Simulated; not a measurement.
## Tl2S (model cell, started as cuprite), mode at q = (-0.5, -0.5, -0.5) of 129.5i cm⁻¹, pattern of space group no. 166: energy from the parent against largest atomic shift, fitted and tested on a withheld row

System: Tl2S (model cell, started as cuprite), mode at q = (-0.5, -0.5, -0.5) of 129.5i cm⁻¹, pattern of space group no. 166, 4 S and 8 Tl in the cell. Cell as run: a = 9.386, b = 9.386, c = 9.386 Å, angles 90.0, 60.0, 60.0°, 12 atoms. From the study “Tl2S (model cell, started as cuprite): a soft mode frozen in”.

Method: DFT PBEsol, scalar-relativistic, plane waves, PAW. Settings shared by all rows: cutoff 420 eV, 6×6×6 k-mesh, Methfessel-Paxton occupations, smearing width 0.2 eV. Each path keeps the symmetry of its pattern, so a lower phase may lie along a pattern not tried. The volume moved by more than a tenth on the k mesh of the start, so the energy gain is rough. Spin-orbit coupling is left out, which can matter for the heavy elements here. The starting cell was built on a prototype and not taken from a measurement, so the phase need not exist.

Computed values, one withheld:

| largest atomic shift (Å) | energy from the parent (meV/atom) |
| --- | --- |
| 0 | 0.00 |
| 0.04 | -0.61 |
| 0.08 | -2.31 |
| 0.14 | -6.22 |
| 0.22 | ? |
| 0.32 | -17.12 |
| 0.45 | -10.90 |
| 0.6 | 39.33 |

**Question.** What energy from the parent should the row at largest atomic shift = 0.22 Å hold? Fit a suitable law to the other rows.

**Law.** Measured from the parent, where it is zero, the energy is expanded in even powers of the amplitude, as for a mode whose two signs are alike. In symbols, E = c2 u² + c4 u⁴ + c6 u⁶, with energy from the parent in meV/atom.

**Fit.** Least squares on 6 rows gives c2 = -304.734, c4 = 1362.87 and c6 = -591.855.

| largest atomic shift (Å) | computed | fit | computed − fit |
| --- | --- | --- | --- |
| 0.04 | -0.61 | -0.484 | -0.126 |
| 0.08 | -2.31 | -1.895 | -0.415 |
| 0.14 | -6.22 | -5.454 | -0.766 |
| 0.32 | -17.12 | -17.550 | 0.430 |
| 0.45 | -10.90 | -10.737 | -0.163 |
| 0.6 | 39.33 | 39.310 | 0.020 |

The quadratic term is negative, so the parent is unstable along this mode; the fit's minimum lies at u = 0.348 Å, 18 meV/atom down.

**Prediction.** At largest atomic shift = 0.22 Å the law predicts -11.624 meV/atom. The computed value is -12.16 meV/atom, 0.536 below the prediction (4.6 % of it). The row lies between fitted rows, so this is an interpolation. The miss is 1.3 times the rms residual of the fit, 0.406.

Wall times in the study that this comes from, which may hold more runs than are used here (PBEsol, Tl2S, cutoff 420 eV), all on 8 threads of Arm Neoverse N1, shared host:

| run | atoms | k-mesh | q-mesh | runs | wall time |
| --- | --- | --- | --- | --- | --- |
| SCF | 6 | 4×4×4 | – | 1 | 1.8 s |
| cell relaxation | 6 | 6×6×6 | – | 7 | 6.6 s to 4.4 min each |
| SCF | 6 | 6×6×6 | – | 26 | 2.9 to 13 s each |
| DFPT phonons | 6 | 6×6×6 | – | 2 | 57 s to 2.8 min each |
| DFPT phonons | 6 | 6×6×6 | 2×2×2 | 1 | 4.4 min |
| cell relaxation | 6 | 6×6×8 | – | 1 | 35 s |
| DFPT phonons | 6 | 6×6×8 | – | 1 | 99 s |
| cell relaxation | 6 | 8×8×6 | – | 1 | 17 s |
| DFPT phonons | 6 | 8×8×6 | – | 1 | 96 s |
| SCF | 12 | 6×6×6 | – | 16 | 9.8 to 22 s each |
| cell relaxation | 12 | 6×6×6 | – | 1 | 7.2 min |

[Hosts, paths, dates, database ids (printed as entryN), source tags and the programs' standing remarks are cut or masked in the printed files.]
